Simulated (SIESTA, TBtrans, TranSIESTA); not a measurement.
# 3 Ti atoms in a Pd chain (relaxed at zero bias, lead layers held): electron transport

Aim: how much does the transmission of 3 Ti atoms in a Pd chain (relaxed at zero bias, lead layers held) hang on the level of theory, and what does each level cost? The current runs along the third cell vector; the first and last atoms are layers of the leads.

Calculated with SIESTA 5.4.2, TranSIESTA 5.4.2 and TBtrans 5.4.2; PBE, numerical atomic orbitals (DZP), PseudoDojo norm-conserving files converted to PSML; other levels are named step by step, in the first sound run; inputs show where later runs differ.

This is a report of a sequence of runs, with most program output left out.

In doubt: a PseudoDojo file used here is known to give poor structures and forces, which bears on pressures, cells, forces and phonons.

### Step 1. The structure

The cell holds 13 atoms: 10 Pd and 3 Ti. Cell: a = 9.000 Å, b = 9.000 Å, c = 31.781 Å, α = 90.0°, β = 90.0°, γ = 90.0°. Regions: left electrode layer, 3 atoms (3 Pd); scattering region, 7 atoms (4 Pd and 3 Ti); right electrode layer, 3 atoms (3 Pd). Vacuum lies along a and b. The structure's axis is c.

### Step 2. Relaxing the channel

Contact distances set the coupling to the leads, so they are relaxed before any transport step; the lead layers are held so that they stay copies of the electrode cell.

The input, RELAX.fdf:

```
SystemLabel RELAX
NumberOfAtoms 13
NumberOfSpecies 2
%block ChemicalSpeciesLabel
  1 46 Pd
  2 22 Ti
%endblock ChemicalSpeciesLabel
LatticeConstant 1.0 Ang
%block LatticeVectors
  9.000000 0.000000 0.000000
  0.000000 9.000000 0.000000
  0.000000 0.000000 31.781200
%endblock LatticeVectors
AtomicCoordinatesFormat Ang
%block AtomicCoordinatesAndAtomicSpecies
  4.500000 4.500000 1.250000 1
  4.500000 4.500000 3.750000 1
  4.500000 4.500000 6.250000 1
  4.500000 4.500000 8.750000 1
  4.500000 4.500000 11.250000 1
  4.500000 4.500000 13.590600 2
  4.500000 4.500000 15.890600 2
  4.500000 4.500000 18.190600 2
  4.500000 4.500000 20.531200 1
  4.500000 4.500000 23.031200 1
  4.500000 4.500000 25.531200 1
  4.500000 4.500000 28.031200 1
  4.500000 4.500000 30.531200 1
%endblock AtomicCoordinatesAndAtomicSpecies
XC.Functional GGA
XC.Authors PBE
PAO.BasisSize DZP
PAO.EnergyShift 0.01 Ry
PAO.SplitNorm 0.15
Mesh.Cutoff 300 Ry
ElectronicTemperature 800 K
Spin non-polarized
MaxSCFIterations 100
SCF.MustConverge false
SCF.DM.Tolerance 0.0002
SCF.H.Tolerance 0.002 eV
SCF.Mixer.Method Pulay
SCF.Mixer.Weight 0.1
SCF.Mixer.History 10
WriteMullikenPop 1
%block kgrid.MonkhorstPack
  1 0 0 0.0
  0 1 0 0.0
  0 0 3 0.0
%endblock kgrid.MonkhorstPack
MD.TypeOfRun Broyden
MD.Steps 40
MD.MaxForceTol 0.05 eV/Ang
MD.MaxDispl 0.15 Ang
Geometry.Must.Converge false
WriteForces true
WriteMDXmol true
%block Geometry.Constraints
  atom [1 -- 3]
  atom [11 -- 13]
%endblock Geometry.Constraints
```

On the command line:

```console
> OMP_NUM_THREADS=1 mpirun -n 4 siesta RELAX.fdf > relax.out
```

Elapsed: 2.3 min, on 4 MPI ranks of Arm Neoverse V2, shared host; peak memory 1.2 GiB.

Step by step:

```tsv
step	energy less that of the first step (eV)
1	0.0000
2	-0.0671
3	-0.1023
4	-0.1078
5	-0.1046
6	-0.1085
7	-0.1278
```

The atoms that moved most (Å):

```tsv
atom	dx	dy	dz	length
Pd9	0.000	0.000	-0.119	0.119
Pd5	0.000	0.000	0.119	0.119
Pd4	0.000	0.000	0.044	0.044
Pd10	0.000	0.000	-0.044	0.044
Ti8	0.000	0.000	-0.017	0.017
Ti6	0.000	0.000	0.017	0.017
```

The relaxed structure:

```xyz
13
Lattice="9.0000 0.0000 0.0000 0.0000 9.0000 0.0000 0.0000 0.0000 31.7812" Properties=species:S:1:pos:R:3
Pd    4.5000    4.5000    1.2500
Pd    4.5000    4.5000    3.7500
Pd    4.5000    4.5000    6.2500
Pd    4.5000    4.5000    8.7941
Pd    4.5000    4.5000   11.3690
Ti    4.5000    4.5000   13.6079
Ti    4.5000    4.5000   15.8906
Ti    4.5000    4.5000   18.1733
Pd    4.5000    4.5000   20.4122
Pd    4.5000    4.5000   22.9871
Pd    4.5000    4.5000   25.5312
Pd    4.5000    4.5000   28.0312
Pd    4.5000    4.5000   30.5312
```

Numbers from this step:

```
free energy                            : -41660.7398 eV
Fermi energy                           : -4.340 eV
orbitals                               : 247
largest force component on a free atom : 0.03386 eV/Å
geometry steps                         : 8
```

The path lists 7 of the run's 8 geometries; the energy of the last one is missing from the table. From the first geometry to the last the energy changes by -0.129 eV.

### Step 3. One principal layer of the lead

This step: PBE, numerical atomic orbitals (DZP), PseudoDojo norm-conserving files converted to PSML; periodic bulk run (SIESTA 5.4.2).

System of this step: principal layer of the lead. The cell holds 3 atoms: 3 Pd. Cell: a = 9.000 Å, b = 9.000 Å, c = 7.500 Å, α = 90.0°, β = 90.0°, γ = 90.0°. Vacuum lies along a and b. The structure's axis is c.

First the electrode alone: a periodic run of one principal layer, saved for the self-energies. Its Fermi level is the reference for all that follows.

The input, ELEC.fdf:

```
SystemLabel ELEC
NumberOfAtoms 3
NumberOfSpecies 2
%block ChemicalSpeciesLabel
  1 46 Pd
  2 22 Ti
%endblock ChemicalSpeciesLabel
LatticeConstant 1.0 Ang
%block LatticeVectors
  9.000000 0.000000 0.000000
  0.000000 9.000000 0.000000
  0.000000 0.000000 7.500000
%endblock LatticeVectors
AtomicCoordinatesFormat Ang
%block AtomicCoordinatesAndAtomicSpecies
  4.500000 4.500000 1.250000 1
  4.500000 4.500000 3.750000 1
  4.500000 4.500000 6.250000 1
%endblock AtomicCoordinatesAndAtomicSpecies
XC.Functional GGA
XC.Authors PBE
PAO.BasisSize DZP
PAO.EnergyShift 0.01 Ry
PAO.SplitNorm 0.15
Mesh.Cutoff 300 Ry
ElectronicTemperature 300 K
Spin non-polarized
MaxSCFIterations 200
SCF.MustConverge true
SCF.DM.Tolerance 0.0001
SCF.H.Tolerance 0.001 eV
SCF.Mixer.Method Pulay
SCF.Mixer.Weight 0.1
SCF.Mixer.History 10
WriteMullikenPop 1
%block kgrid.MonkhorstPack
  1 0 0 0.0
  0 1 0 0.0
  0 0 40 0.0
%endblock kgrid.MonkhorstPack
Diag.ParallelOverK true
TS.HS.Save true
TS.DE.Save true
```

On the command line:

```console
> OMP_NUM_THREADS=1 mpirun -n 4 siesta ELEC.fdf > dzp.lead.out
```

The job ended after 3.8 s (4 MPI ranks; peak memory 0.75 GiB).

This step gave:

```yaml
free_energy: -11048.1102 eV
fermi_energy: -4.843 eV
orbitals: 57
largest_coupling_past_the_next_principal_layer: 0 eV
```

SIESTA lists orbital radii in bohr. The longest on the lead's atoms, 7.50 bohr, is 3.97 Å, so two such orbitals overlap up to 7.94 Å; the nearest atoms of layers two apart are 10.00 Å apart. The projectors of the pseudopotentials let the Hamiltonian reach a little farther than the overlap.

The open system couples each principal layer to its neighbours alone. The stored Hamiltonian has no element past the next layer.

### Step 4. The junction at zero bias, case PBE, DZP

This step: PBE, numerical atomic orbitals (DZP), PseudoDojo norm-conserving files converted to PSML; open system by non-equilibrium Green functions (TranSIESTA 5.4.2).

System of this step: 3 Ti atoms in a Pd chain as built, then relaxed. The cell holds 13 atoms: 10 Pd and 3 Ti. Its edges and angles: a = 9.000 Å, b = 9.000 Å, c = 31.781 Å, α = 90.0°, β = 90.0°, γ = 90.0°. Regions: left electrode layer, 3 atoms (3 Pd); scattering region, 7 atoms (4 Pd and 3 Ti); right electrode layer, 3 atoms (3 Pd). Vacuum lies along a and b. The structure's axis is c.

The scattering region is made self-consistent with the leads attached; the density comes from a contour in the complex plane, and the charge is free to flow in or out.

The input, DEV.fdf:

```
SystemLabel DEV
NumberOfAtoms 13
NumberOfSpecies 2
%block ChemicalSpeciesLabel
  1 46 Pd
  2 22 Ti
%endblock ChemicalSpeciesLabel
LatticeConstant 1.0 Ang
%block LatticeVectors
  9.000000 0.000000 0.000000
  0.000000 9.000000 0.000000
  0.000000 0.000000 31.781200
%endblock LatticeVectors
AtomicCoordinatesFormat Ang
%block AtomicCoordinatesAndAtomicSpecies
  4.500000 4.500000 1.250000 1
  4.500000 4.500000 3.750000 1
  4.500000 4.500000 6.250000 1
  4.500000 4.500000 8.794069 1
  4.500000 4.500000 11.369041 1
  4.500000 4.500000 13.607926 2
  4.500000 4.500000 15.890590 2
  4.500000 4.500000 18.173273 2
  4.500000 4.500000 20.412152 1
  4.500000 4.500000 22.987138 1
  4.500000 4.500000 25.531200 1
  4.500000 4.500000 28.031200 1
  4.500000 4.500000 30.531200 1
%endblock AtomicCoordinatesAndAtomicSpecies
XC.Functional GGA
XC.Authors PBE
PAO.BasisSize DZP
PAO.EnergyShift 0.01 Ry
PAO.SplitNorm 0.15
Mesh.Cutoff 300 Ry
ElectronicTemperature 300 K
Spin non-polarized
MaxSCFIterations 200
SCF.MustConverge true
SCF.DM.Tolerance 0.002
SCF.H.Tolerance 0.03 eV
TS.SCF.DM.Tolerance 0.0001
TS.SCF.H.Tolerance 2.205e-04 Ry
SCF.Mixer.Method Pulay
SCF.Mixer.Weight 0.1
SCF.Mixer.History 10
WriteMullikenPop 1
%block kgrid.MonkhorstPack
  1 0 0 0.0
  0 1 0 0.0
  0 0 5 0.0
%endblock kgrid.MonkhorstPack
%block TS.Elecs
  Left
  Right
%endblock TS.Elecs
%block TS.Elec.Left
  HS ELEC.TSHS
  DM-init bulk
  chemical-potential Left
  semi-inf-direction -A3
  electrode-position 1
  bulk true
  Eta 0.0001 eV
  Out-of-core true
  tbt.Out-of-core false
%endblock TS.Elec.Left
%block TS.Elec.Right
  HS ELEC.TSHS
  DM-init bulk
  chemical-potential Right
  semi-inf-direction +A3
  electrode-position end -1
  bulk true
  Eta 0.0001 eV
  Out-of-core true
  tbt.Out-of-core false
%endblock TS.Elec.Right
%block TS.ChemPots
  Left
  Right
%endblock TS.ChemPots
%block TS.ChemPot.Left
  mu V/2
  contour.eq
    begin
      C-Left
      T-Left
    end
%endblock TS.ChemPot.Left
%block TS.Contour.C-Left
  part circle
  from -110.0 eV + V/2 to -10 kT + V/2
  points 40
  method g-legendre
%endblock TS.Contour.C-Left
%block TS.Contour.T-Left
  part tail
  from prev to inf
  points 10
  method g-fermi
%endblock TS.Contour.T-Left
%block TS.ChemPot.Right
  mu -V/2
  contour.eq
    begin
      C-Right
      T-Right
    end
%endblock TS.ChemPot.Right
%block TS.Contour.C-Right
  part circle
  from -110.0 eV - V/2 to -10 kT - V/2
  points 40
  method g-legendre
%endblock TS.Contour.C-Right
%block TS.Contour.T-Right
  part tail
  from prev to inf
  points 10
  method g-fermi
%endblock TS.Contour.T-Right
TS.Elecs.Neglect.Principal true
TS.Contours.Eq.Pole 2.5 eV
%block TS.Contours.nEq
  neq
%endblock TS.Contours.nEq
%block TS.Contour.nEq.neq
  part line
  from -|V|/2 - 5 kT to |V|/2 + 5 kT
  delta 0.02 eV
  method mid-rule
%endblock TS.Contour.nEq.neq
SaveElectrostaticPotential true
DM.UseSaveDM true
SolutionMethod transiesta
TS.Voltage 0 eV
TS.SCF.dQ.Converge false
TS.Contours.nEq.Eta 0.005 eV
```

On the command line:

```console
> OMP_NUM_THREADS=1 mpirun -n 4 siesta DEV.fdf > dzp.scf0.out
```

Elapsed: 38 s, on 4 MPI ranks; peak memory 1.2 GiB.

Numbers from this step:

```yaml
orbitals: 247
excess_charge_of_the_open_region: -0.124 e
```

The open region is not held to a fixed charge; it ends 0.12 electron under neutrality, which is much: levels can be shifted.

### Step 5. T(E) at 0 V, case PBE, DZP

This step: PBE, numerical atomic orbitals (DZP), PseudoDojo norm-conserving files converted to PSML; open system by non-equilibrium Green functions (TBtrans 5.4.2).

With the Hamiltonian fixed, the transmission follows on an energy grid along the real axis; no further self-consistency is needed.

The input, TBT.fdf:

```
TS.Voltage 0 eV
%block TBT.k
  1 0 0 0.0
  0 1 0 0.0
  0 0 1 0.0
%endblock TBT.k
%block TBT.Contour.line
  from -2.0125 eV to 2.0125 eV
  delta 0.025 eV
  method mid-rule
%endblock TBT.Contour.line
TBT.T.Bulk true
TBT.DOS.Gf true
TBT.T.Eig 3
TBT.Elecs.Eta 0.0001 eV
TBT.DOS.A true
TBT.Current.Orb true
%include DEV.fdf
```

On the command line:

```console
> OMP_NUM_THREADS=1 mpirun -n 4 tbtrans TBT.fdf > dzp.tbt0.out
```

It took 1.6 s on 4 MPI ranks; peak memory 0.18 GiB.

This step gave:

* transmission at the Fermi level: 1.272
* open channels of the lead: 3.997
* conductance: 1.267 G₀
* thermopower: 12.06 μV/K

One spin. Transmission against energy, zero at the Fermi level:

energy (eV), transmission and a bar:
```
   -2.000       0.20 ###
   -1.850       1.00 #############
   -1.800       0.42 ######
   -1.600       0.01 
   -1.400       0.03 
   -1.200       0.10 #
   -1.100       1.11 ###############
   -1.000       0.93 ############
   -0.850       2.23 ##############################
   -0.800       1.94 ##########################
   -0.600       1.14 ###############
   -0.400       1.73 #######################
   -0.325       1.84 #########################
   -0.200       1.67 ######################
    0.000       1.27 #################
    0.200       1.00 #############
    0.400       0.95 #############
    0.600       0.99 #############
    0.800       0.74 ##########
    1.000       0.03 
    1.200       0.38 #####
    1.400       0.63 ########
    1.600       0.79 ###########
    1.800       0.87 ############
    2.000       0.87 ############
```

Mulliken DOS an atom, one spin over height of the atomic layer and energy from the Fermi level.

Ten even steps from '0' (0.0 states/eV) to '9' (15.2 states/eV), each cell a mean:
```
0000000
0000000
0000000
0000000
0000000
0000000
0000000
0000000
0000000
0000000
0097900
0000000
1000001
2000002
1000001
0001000
0000000
0000000
0000000
0000000
0000000
0000000
```
Columns: height of the atomic layer (Å) from 8.79 to 23.0 (not evenly spaced); rows upwards: energy from the Fermi level (eV) from -2 to 2.

One spin. Table of open channels of the lead by energy, zero at the Fermi level:

energy (eV), open channels of the lead and a bar from the least value:
```
   -2.000       3.00 ############
   -1.900       3.00 ############
   -1.800       3.00 ############
   -1.700       3.00 ############
   -1.600       3.00 ############
   -1.500       3.00 ############
   -1.400       3.00 ############
   -1.300       3.00 ############
   -1.200       3.00 ############
   -1.100       3.00 ############
   -1.000       3.00 ############
   -0.900       4.99 ########################
   -0.800       4.99 ########################
   -0.700       4.99 ########################
   -0.600       4.99 ########################
   -0.500       5.99 ##############################
   -0.400       5.96 ##############################
   -0.300       4.00 ##################
   -0.200       4.00 ##################
   -0.100       4.00 ##################
    0.000       4.00 ##################
    0.100       3.99 ##################
    0.200       1.00 
    0.300       1.00 
    0.400       1.00 
    0.500       1.00 
    0.600       1.00 
    0.700       1.00 
    0.800       1.00 
    0.900       1.00 
    1.000       1.00 
    1.100       1.00 
    1.200       1.00 
    1.300       1.00 
    1.400       1.00 
    1.500       1.00 
    1.600       1.00 
    1.700       1.00 
    1.800       1.00 
    1.900       1.00 
    2.000       1.00
```

Eigenchannel transmission against energy, zero at the Fermi level:

```tsv
energy (eV)	channel 1	channel 2	channel 3
-2.000	0.199	7.8e-4	7.8e-4
-1.800	0.417	0.00159	0.00159
-1.600	0.00379	0.00379	1.6e-7
-1.400	0.0113	0.0113	0.0103
-1.200	0.0465	0.0465	0.00516
-1.000	0.338	0.338	0.254
-0.800	0.842	0.842	0.256
-0.600	0.468	0.335	0.335
-0.400	0.995	0.315	0.212
-0.200	0.677	0.676	0.158
0.000	0.826	0.249	0.0991
0.200	0.999	2.7e-8	2.7e-8
0.400	0.950	9.4e-10	9.4e-10
0.600	0.989	2.5e-11	2.1e-11
0.800	0.740	2.0e-11	2.8e-12
1.000	0.0283	9.8e-11	7.5e-13
1.200	0.376	9.5e-13	3.2e-13
1.400	0.626	2.0e-13	2.0e-13
1.600	0.789	1.8e-13	1.8e-13
1.800	0.874	2.8e-13	2.8e-13
2.000	0.873	1.0e-12	1.0e-12
```

The conductance is 1.27 G0. The largest eigenchannels at the Fermi level pass 0.83, 0.25 and 0.099; of T(E_F) = 1.27, 0.099 runs in channels that were not listed. By hand: With G0 = 2e²/h = 77.48 µS, G = 1.27 × 77.48 µS = 98.1 µS, a resistance of 10.2 kΩ. Mott's formula S = −(π²k²T/3e) d ln T/dE has the factor 7.33 µV/K × eV at 300 K; T(−0.05 eV) = 1.368 and T(+0.05 eV) = 1.166 give a slope of -1.60 per eV and S ≈ 11.7 µV/K, against 12.1 from the full integral.

### Step 6. The junction at zero bias, case basis TZP

This step: PBE, numerical atomic orbitals (TZP), PseudoDojo norm-conserving files converted to PSML; open system by non-equilibrium Green functions (TranSIESTA 5.4.2).

Changed here: basis TZP. A smaller basis is cheaper as a rule and a larger one more complete; the conductance shows what that is worth. The electrode was run again at this level first.

Edit DEV.fdf of step 4 so:

```diff
@@ -31,3 +31,3 @@
 XC.Authors PBE
-PAO.BasisSize DZP
+PAO.BasisSize TZP
 PAO.EnergyShift 0.01 Ry
```

On the command line:

```console
> OMP_NUM_THREADS=1 mpirun -n 4 siesta DEV.fdf > tzp.scf0.out
```

Elapsed: 49 s, on 4 MPI ranks; peak memory 1.3 GiB.

The open region is not held to a fixed charge; it ends 0.14 electron under neutrality, which is much: levels can be shifted.

### Step 7. T(E) at 0 V, case basis TZP

This step: PBE, numerical atomic orbitals (TZP), PseudoDojo norm-conserving files converted to PSML; open system by non-equilibrium Green functions (TBtrans 5.4.2).

TBT.fdf is that of step 5.

On the command line:

```console
> OMP_NUM_THREADS=1 mpirun -n 4 tbtrans TBT.fdf > tzp.tbt0.out
```

The job ended after 2.7 s (4 MPI ranks; peak memory 0.19 GiB).

One spin. Transmission against energy, zero at the Fermi level:

energy (eV), transmission and a bar:
```
   -2.000       0.18 ##
   -1.900       0.47 ######
   -1.850       0.95 #############
   -1.800       0.52 #######
   -1.700       0.03 
   -1.600       0.01 
   -1.500       0.02 
   -1.400       0.03 
   -1.300       0.05 #
   -1.200       0.09 #
   -1.100       1.06 ##############
   -1.000       0.84 ###########
   -0.900       1.86 #########################
   -0.850       2.24 ##############################
   -0.800       2.05 ###########################
   -0.700       1.39 ###################
   -0.600       1.17 ################
   -0.500       1.59 #####################
   -0.400       1.74 #######################
   -0.300       1.86 #########################
   -0.200       1.70 #######################
   -0.100       1.44 ###################
    0.000       1.24 #################
    0.100       0.99 #############
    0.200       1.00 #############
    0.300       0.96 #############
    0.400       0.94 #############
    0.500       0.95 #############
    0.600       0.98 #############
    0.700       0.99 #############
    0.800       0.66 #########
    0.900       0.06 #
    1.000       0.05 #
    1.100       0.23 ###
    1.200       0.38 #####
    1.300       0.51 #######
    1.400       0.63 ########
    1.500       0.72 ##########
    1.600       0.79 ###########
    1.700       0.85 ###########
    1.800       0.88 ############
    1.900       0.89 ############
    2.000       0.86 ############
```

The conductance is 1.23 G0, 2.6 % under that of the case PBE, DZP. The largest eigenchannels at the Fermi level pass 0.82, 0.22 and 0.094; of T(E_F) = 1.24, 0.094 runs in channels that were not listed. The density of states has a one-point peak at +0.30 eV that leaves no mark in T(E): a state that the leads don't reach. Once a bias window covers it, its filling is not fixed by the method.

### Step 8. The junction at zero bias, case periodic cell

This step: PBE, numerical atomic orbitals (DZP), PseudoDojo norm-conserving files converted to PSML; periodic run of the junction (SIESTA 5.4.2).

Changed here: periodic cell. A periodic run needs no contour and no self-energies in its cycle; at zero bias it agrees with the open one where the leads screen well.

Edit DEV.fdf of step 6 so:

```diff
@@ -31,3 +31,3 @@
 XC.Authors PBE
-PAO.BasisSize TZP
+PAO.BasisSize DZP
 PAO.EnergyShift 0.01 Ry
@@ -39,6 +39,4 @@
 SCF.MustConverge true
-SCF.DM.Tolerance 0.002
-SCF.H.Tolerance 0.03 eV
-TS.SCF.DM.Tolerance 0.0001
-TS.SCF.H.Tolerance 2.205e-04 Ry
+SCF.DM.Tolerance 0.0001
+SCF.H.Tolerance 0.001 eV
 SCF.Mixer.Method Pulay
@@ -135,5 +133,3 @@
 DM.UseSaveDM true
-SolutionMethod transiesta
-TS.Voltage 0 eV
-TS.SCF.dQ.Converge false
-TS.Contours.nEq.Eta 0.005 eV
+SolutionMethod diagon
+TS.HS.Save true
```

On the command line:

```console
> OMP_NUM_THREADS=1 mpirun -n 4 siesta DEV.fdf > periodic.scf0.out
```

It took 29 s on 4 MPI ranks; peak memory 1.2 GiB.

Counted from each run's Fermi level, the end layer's on-site energies lie 0.035 eV from those of the bulk electrode, a small step on average.

### Step 9. Transmission at zero bias, case periodic cell

This step: PBE, numerical atomic orbitals (DZP), PseudoDojo norm-conserving files converted to PSML; Hamiltonian of the periodic cell between leads' self-energies (TBtrans 5.4.2).

Edit TBT.fdf of step 7 so:

```diff
@@ -1,2 +1,3 @@
 TS.Voltage 0 eV
+TBT.HS DEV.TSHS
 %block TBT.k
```

On the command line:

```console
> OMP_NUM_THREADS=1 mpirun -n 4 tbtrans TBT.fdf > periodic.tbt0.out
```

Elapsed: 1.6 s, on 4 MPI ranks; peak memory 0.19 GiB.

One spin. Table of transmission by energy, zero at the Fermi level:

```tsv
energy (eV)	transmission
-2.000	0.232
-1.900	0.721
-1.875	0.963
-1.800	0.270
-1.700	0.0181
-1.600	0.00811
-1.500	0.0189
-1.400	0.0365
-1.300	0.0631
-1.200	0.107
-1.100	1.07
-1.000	0.947
-0.900	1.96
-0.850	2.26
-0.800	2.10
-0.700	1.50
-0.600	1.21
-0.500	1.54
-0.400	1.70
-0.300	1.61
-0.200	1.48
-0.100	1.35
0.000	1.21
0.100	1.03
0.200	0.998
0.300	0.975
0.400	0.967
0.500	0.980
0.600	0.999
0.700	0.960
0.800	0.642
0.900	0.0948
1.000	0.0314
1.100	0.212
1.200	0.394
1.300	0.544
1.400	0.665
1.500	0.760
1.600	0.828
1.700	0.873
1.800	0.895
1.900	0.894
2.000	0.860
```

The conductance is 1.20 G0, 4.9 % under that of the case PBE, DZP. The largest eigenchannels at the Fermi level pass 0.84, 0.22 and 0.074; of T(E_F) = 1.21, 0.074 runs in channels that were not listed.

[end of part 1 of 2]

[Logs are printed without paths, hosts, clocks, repeated set-up lines and the standing remarks that a program may print on its own settings, such as how far it seeks lower states.]

[Hosts, paths, dates, database ids (printed as entryN), source tags and the programs' standing remarks are cut or masked in the printed files.]
